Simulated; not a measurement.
**Quasiparticle gap of PbO (honeycomb monolayer)**

Aim: the quasiparticle gap of PbO (honeycomb monolayer), starting from HSE06.

Program: the unnamed code. Level of theory: HSE06, then G0W0 on it, plane waves, PAW. Results are calculated unless marked as measured.

## 1. Set-up

The cell holds 2 atoms: 1 Pb and 1 O. Its edges and angles: a = 3.617 Å, b = 3.617 Å, c = 25.000 Å, α = 90.0°, β = 90.0°, γ = 120.0°. Vacuum lies along c.

The structure was relaxed with PBE. The runs that relaxed it are not among those shown. Spin-orbit coupling is left out unless a step names it. The default PAW set here is soft_2. Its files were made with PBE. The Coulomb interaction is cut off across the vacuum.

## 2. HSE06 levels on the mesh and at listed points

HSE06 mixes in a quarter of exact exchange at short range.

This step: DFT, HSE06, plane waves, PAW.

File input.yaml:

```yaml
crystal:
  lattice:
    - [3.616875005, 0.0, 0.0]
    - [-1.8084375025, 3.1323056367, 0.0]
    - [0.0, 0.0, 25.0]
  atoms:
    - { symbol: Pb, position: [0.3333333333, 0.6666666667, 0.4816239087] }
    - { symbol: O, position: [0.6666666667, 0.3333333333, 0.5183760913] }
  periodic: [true, true, false]
kpoints:
  mp_grid: { grid: [6, 6, 1] }
  band_path:
    path:
      - [0.0, 0.0, 0.0]
      - [0.5, 0.0, 0.0]
      - [0.3333333333, 0.3333333333, 0.0]
      - [0.2, 0.2, 0.0]
    npoints: 1
hamiltonian:
  xc: hse06
scf:
  occupations: { method: fixed }
  n_extra_bands: 4
  convergence: { dr2_threshold: 1.0e-10 }
output:
  eigenvalues: true
```

Run with:

```console
$ dft run input.yaml --threads 4 --pin off --max-ram 13824MiB --backend cpu --events-out ev --progress --plain --runs-dir out
```

Numbers of over 12 decimals in the logs are rounded to 6 here.

Output:

```text
scf.n_extra_bands = 4 over 10 filled bands (N_el = 20.0): the run solves 14 bands
Engine: dft, aarch64-unknown-linux-gnu
Pseudopotentials: kind: paw
Pseudopotential: Pb, paw, valence charge 14, recommended cutoff 420 eV (normal), Pb.paw
Pseudopotential: O, paw, valence charge 6, recommended cutoff 420 eV (normal), O.paw
Functional definition: HSE06
  parameter a = 0.25
  parameter omega = 0.11/bohr
  exchange = pbe_x - a*pbe_x_sr(omega) + a*exact_x_sr(omega)
  correlation = pbe_c
davidson cushion auto → on  (no smearing: the cushion is to keep the highest requested band from converging to the state above it; pin scf.eigensolver.cushion to override)
Crystal: 2 atoms, lattice volume = 283.229 Å³
Basis set: ecut = 420 eV, 5507 PW (Γ)
Bands: 14, of which v1, the nominal top of the filled ones, is band 10 counted from 1 (9 counted from 0)
Symmetry: 6 space group operations
Space group: P3m1 (ITA 156), of the structure as read, at distance tolerance 6.6e-5 Å
k-points: 7 of 36 (time reversal used)
Non-local potential: Pb, projectors of the file, l = 0: 2, l = 1: 2, l = 2: 2, l = 3: 2
Non-local potential: O, projectors of the file, l = 0: 2, l = 1: 2, l = 2: 1
PAW form: soft (Blöchl's): semilocal exchange-correlation on the pseudo side does not see the compensation charge
PAW frozen core: Pb, regenerated for the run's functional, and the local potential with it (the file was generated under x = pbe(κ = 0.804, μ = 0.219515), c = pbe(β = 0.066725))
PAW frozen core: O, regenerated for the run's functional, and the local potential with it (the file was generated under x = pbe(κ = 0.804, μ = 0.219515), c = pbe(β = 0.066725))
PAW one-centre angular grid: Pb, 590 points (default); XC on 64 Gauss nodes
PAW one-centre angular grid: O, 110 points (default); XC on 96 Gauss nodes
Initial density: superposition of atomic densities (neutral atoms: chi_scale 0, normalization atom), corrected by the library's trained network
Initial wavefunctions: pseudopotential atomic-orbital guess
Functional: x = pbe(κ = 0.804, μ = 0.219515), c = pbe(β = 0.066725), warm-up for x = pbe(κ = 0.804, μ = 0.219515) + 0.25 (exact − pbe) at short range (hse, ω = 0.207870 Å⁻¹), c = pbe(β = 0.066725); HSE06 as pw.x's `hse` composes it (authors' and Libxc's form: `xc: wpbeh`)
SCF iter   1: F=—  HF=-12472.900459 eV  |F-HF|=—  |Δ(HF+E_count)|=         —  Δρ=2.06e-3  dr2=1.84e-2  ethr=1.77e-3  ⟨swp⟩=16.3  Hψ=585  notcnv=0
preconditioner: auto → none  [insulator: Δε(μ)=1.833 eV  Ē_g=15.720 eV  n_scr=12 (ndim 8)  ℏωp=9.9 eV  f_vac=0.801]
SCF iter   2: F=—  HF=-12472.908417 eV  |F-HF|=—  |Δ(HF+E_count)|=   7.96e-3  Δρ=3.14e-3  dr2=6.30e-2  ethr=9.19e-5  ⟨swp⟩=5.9  Hψ=341  notcnv=0  defer=3
SCF iter   3: F=—  HF=-12472.900028 eV  |F-HF|=—  |Δ(HF+E_count)|=   8.39e-3  Δρ=1.01e-3  dr2=3.43e-3  ethr=9.19e-5  ⟨swp⟩=3.9  Hψ=278  notcnv=0  defer=1
iter 4 solved again at ethr=1.04e-6 eV; its pass at ethr=1.72e-5 eV (dr2=2.09e-4 eV) is discarded
SCF iter   4: F=-12472.899908 eV  HF=-12472.899967 eV  |F-HF|=5.96e-5  |Δ(HF+E_count)|=   6.08e-5  Δρ=2.48e-4  dr2=2.35e-4  ethr=1.04e-6  ⟨swp⟩=4.1  Hψ=547  notcnv=0  defer=5
SCF 1 stopped early in 4 iterations: F = -12472.899908 eV  dr2 = 2.35e-4
  greatest PAW one-centre occupation: 0.980 electrons in one spin orbital (limit 2), on the Pb atom at site 0 (counted from 0), in its partial waves of l = 2
Initial density: handed on by an earlier stage of this run
Initial wavefunctions: those handed on with the density
Functional: x = pbe(κ = 0.804, μ = 0.219515) + 0.25 (exact − pbe) at short range (hse, ω = 0.207870 Å⁻¹), c = pbe(β = 0.066725); HSE06 as pw.x's `hse` composes it (authors' and Libxc's form: `xc: wpbeh`)
Exchange kernel: α = 0.2500, screened, ω = 0.2079 Å⁻¹, Wigner–Seitz truncation, v(0) = 1046.3106 eV·Å³, q-mesh 6×6×1, nearest image of the exchange supercell L = 21.70 Å, pair-density grid 18×18×120, without the augmentation charges, whose exchange is taken in its separable form by FFT convolution over the k-point mesh (sized by the pseudopotential files, 24×24×180 at the most)
Frozen-core exchange: fock
SCF iter   1: F=—  HF=-12476.038052 eV  |F-HF|=—  |Δ(HF+E_count)|=         —  Δρ=3.76e-3  dr2=7.32e-2  ethr=1.18e-5  ⟨swp⟩=11.3  Hψ=561  notcnv=0
preconditioner: auto → none  [insulator: Δε(μ)=2.739 eV  Ē_g=17.643 eV  n_scr=12 (ndim 8)  ℏωp=9.9 eV  f_vac=0.803]
SCF iter   2: F=—  HF=-12476.045456 eV  |F-HF|=—  |Δ(HF+E_count)|=   7.40e-3  Δρ=5.62e-3  dr2=1.43e-1  ethr=1.18e-5  ⟨swp⟩=7.0  Hψ=478  notcnv=0  defer=6
SCF iter   3: F=—  HF=-12476.022491 eV  |F-HF|=—  |Δ(HF+E_count)|=   2.30e-2  Δρ=1.50e-3  dr2=4.08e-3  ethr=1.18e-5  ⟨swp⟩=5.3  Hψ=411  notcnv=0  defer=1
SCF iter   4: F=—  HF=-12476.029757 eV  |F-HF|=—  |Δ(HF+E_count)|=   7.27e-3  Δρ=5.46e-4  dr2=8.94e-4  ethr=1.18e-5  ⟨swp⟩=4.4  Hψ=295  notcnv=0  defer=1
SCF iter   5: F=—  HF=-12476.029537 eV  |F-HF|=—  |Δ(HF+E_count)|=   2.21e-4  Δρ=9.76e-5  dr2=2.84e-5  ethr=3.88e-6  ⟨swp⟩=4.3  Hψ=275  notcnv=0  defer=6
SCF iter   6: F=—  HF=-12476.029633 eV  |F-HF|=—  |Δ(HF+E_count)|=   9.68e-5  Δρ=9.04e-5  dr2=1.88e-5  ethr=6.94e-8  ⟨swp⟩=5.0  Hψ=422  notcnv=0  defer=3
SCF iter   7: F=-12476.029630 eV  HF=-12476.029630 eV  |F-HF|=2.01e-7  |Δ(HF+E_count)|=   3.28e-6  Δρ=2.57e-5  dr2=1.99e-6  ethr=6.94e-8  ⟨swp⟩=3.1  Hψ=238  notcnv=0  defer=4
SCF 2 stopped early in 7 iterations: F = -12476.029630 eV  dr2 = 1.99e-6
  greatest PAW one-centre occupation: 0.981 electrons in one spin orbital (limit 2), on the Pb atom at site 0 (counted from 0), in its partial waves of l = 2
hybrid outer 1: dexx = +9.231e-3 eV, tail = 1.87e-5 eV
Exchange kernel: α = 0.2500, screened, ω = 0.2079 Å⁻¹, Wigner–Seitz truncation, v(0) = 1046.3106 eV·Å³, q-mesh 6×6×1, nearest image of the exchange supercell L = 21.70 Å, pair-density grid 18×18×120, without the augmentation charges, whose exchange is taken in its separable form by FFT convolution over the k-point mesh (sized by the pseudopotential files, 24×24×180 at the most)
Frozen-core exchange: fock
SCF iter   1: F=—  HF=-12476.029516 eV  |F-HF|=—  |Δ(HF+E_count)|=         —  Δρ=1.17e-5  dr2=6.02e-7  ethr=4.67e-7  ⟨swp⟩=2.4  Hψ=228  notcnv=0
preconditioner: auto → none  [insulator: Δε(μ)=2.646 eV  Ē_g=17.557 eV  n_scr=12 (ndim 8)  ℏωp=9.9 eV  f_vac=0.804]
iter 2 solved again at ethr=1.72e-10 eV; its pass at ethr=2.80e-9 eV (dr2=3.45e-8 eV) is discarded
SCF iter   2: F=—  HF=-12476.029516 eV  |F-HF|=—  |Δ(HF+E_count)|=   4.01e-7  Δρ=6.03e-6  dr2=7.43e-8  ethr=1.72e-10  ⟨swp⟩=3.4  Hψ=681  notcnv=0  defer=17
SCF iter   3: F=—  HF=-12476.029516 eV  |F-HF|=—  |Δ(HF+E_count)|=   2.42e-7  Δρ=3.00e-6  dr2=2.57e-8  ethr=1.72e-10  ⟨swp⟩=5.6  Hψ=396  notcnv=0  defer=1
SCF iter   4: F=—  HF=-12476.029516 eV  |F-HF|=—  |Δ(HF+E_count)|=   2.26e-9  Δρ=5.90e-7  dr2=8.29e-10  ethr=1.14e-10  ⟨swp⟩=4.0  Hψ=256  notcnv=0
SCF iter   5: F=—  HF=-12476.029516 eV  |F-HF|=—  |Δ(HF+E_count)|=   3.39e-9  Δρ=4.31e-7  dr2=7.46e-10  ethr=2.25e-12  ⟨swp⟩=6.0  Hψ=428  notcnv=0  defer=3
SCF iter   6: F=-12476.029516 eV  HF=-12476.029516 eV  |F-HF|=1.09e-11  |Δ(HF+E_count)|=  1.46e-10  Δρ=6.81e-8  dr2=1.37e-11  ethr=2.25e-12  ⟨swp⟩=4.1  Hψ=275  notcnv=0  defer=2
SCF 3 converged in 6 iterations: F = -12476.029516 eV  dr2 = 1.37e-11
hybrid outer 2: dexx = +2.473e-7 eV, tail = 5.61e-9 eV, Δε = 2.76e-3 eV (about 6.03e-5 eV left of the loop's levels)
NSCF: frozen V_eff on 4 k-points
hybrid SCF converged: 2 outer / 13 inner (+4 warm-up), last move |dexx| = 2.47e-7 eV, tail = 5.61e-9 eV
Stability not checked: this state was not tested for a lower state beside it, because the functional holds exact exchange (a hybrid, or Hartree-Fock), whose exchange loop this test does not read (fock_operator; see scf.lower_state_search)
Free energy (F): -12476.029516 eV
Frozen-core exchange: fock
Harris-Foulkes:  -12476.029516 eV  (|F-HF|=1.09e-11)
Internal energy: -12476.029516 eV  (E = F + TS)
E sigma→0 (E₀):  -12476.029516 eV
Fermi energy:    -6.498029 eV
--- Per-component energies (eV) ---
  E_band       = -358.961854
  E_kinetic    = 462.019849
  E_local      = -18950.233793  (includes V_loc(G=0)·N_el)
  E_nonlocal   = 397.600343
  E_hartree    = 9182.757076
  E_xc         = -233.759310
  E_vxc        = -179.187368  (∫ρ·V_xc dr)
  E_exx        = -50.295310  (= α·E_x^exact, valence–valence)
  E_paw        = -10577.958518  (= ΣΔE_a)
  E_vpaw       = -354.086798  (= ΣTr[D̂ρ^β])
  E_aug_tail   = 0.002366  (compensation charges beyond the density's cutoff)
  E_ewald      = 7293.533528
  E_core_change = 0.304252  (= ΣΔE_core)
  E_smearing   = -0.000000  (= −TS)
  E_closure    = 0.000000  (closes the sum)
  Σ components = -12476.029516   (vs F -12476.029516, Δ=0.00e0)
--- Band table (eV; the first three rows and the last of 7) ---
  k-point 0: bands = [... 6 lower, -13.3609, -8.0046, -8.0046, -7.1613, -3.8513, -1.3721, -0.4223, 1.0055]
  k-point 1: bands = [... 6 lower, -13.3468, -8.7357, -8.2280, -6.7897, -3.0936, -0.9420, -0.0539, 0.4892]
  k-point 2: bands = [... 6 lower, -13.5642, -9.1733, -8.6629, -6.6040, -2.4829, -1.0747, 0.3833, 1.2682]
  k-point 6: bands = [... 6 lower, -13.7065, -10.1574, -8.4668, -6.4980, -1.8172, -0.8801, 0.2770, 2.9906]
  the weakly bound empty levels are not read free of the cell's end (exact_exchange)
```

It took 61 s on 4 threads of Arm Neoverse V1, shared host; peak memory 1.6 GiB.

The column dr2 measures how far the density is from self-consistency, as an energy; F and HF (Harris–Foulkes) agree once it is small.

This step gave:

```yaml
gap: 2.647 eV
valence_top_at: K
conduction_bottom_at: Γ
least_direct_gap: 3.310 eV
cell_height: 25 Å
thickness_between_outer_atoms: 0.9188 Å
ionisation_potential_top_face: 7.917 eV
electron_affinity_top_face: 5.271 eV
exact_exchange_fraction: 0.25
```

Over mesh and listed points the gap is 2.647 eV, from k = (0.333, 0.333, 0.000) to k = Γ. The least direct gap found is 3.310 eV, at k = Γ.

(Continued in part 2 of 2.)

[Paths, hosts, dates, memory and timing lines, banners, echoed tables and standing remarks are left out of the program output.]

[Logs are printed without paths, hosts, clocks, repeated set-up lines and the standing remarks that a program may print on its own settings, such as how far it seeks lower states.]

[Runs of the session that timed out or met a known fault of the program may be left out.]

[Cells called generated may have been cut or substituted from an entry of the Crystallography Open Database or the Materials Project.]

[Hosts, paths, dates, database ids (printed as entryN), source tags and the programs' standing remarks are cut or masked in the printed files.]
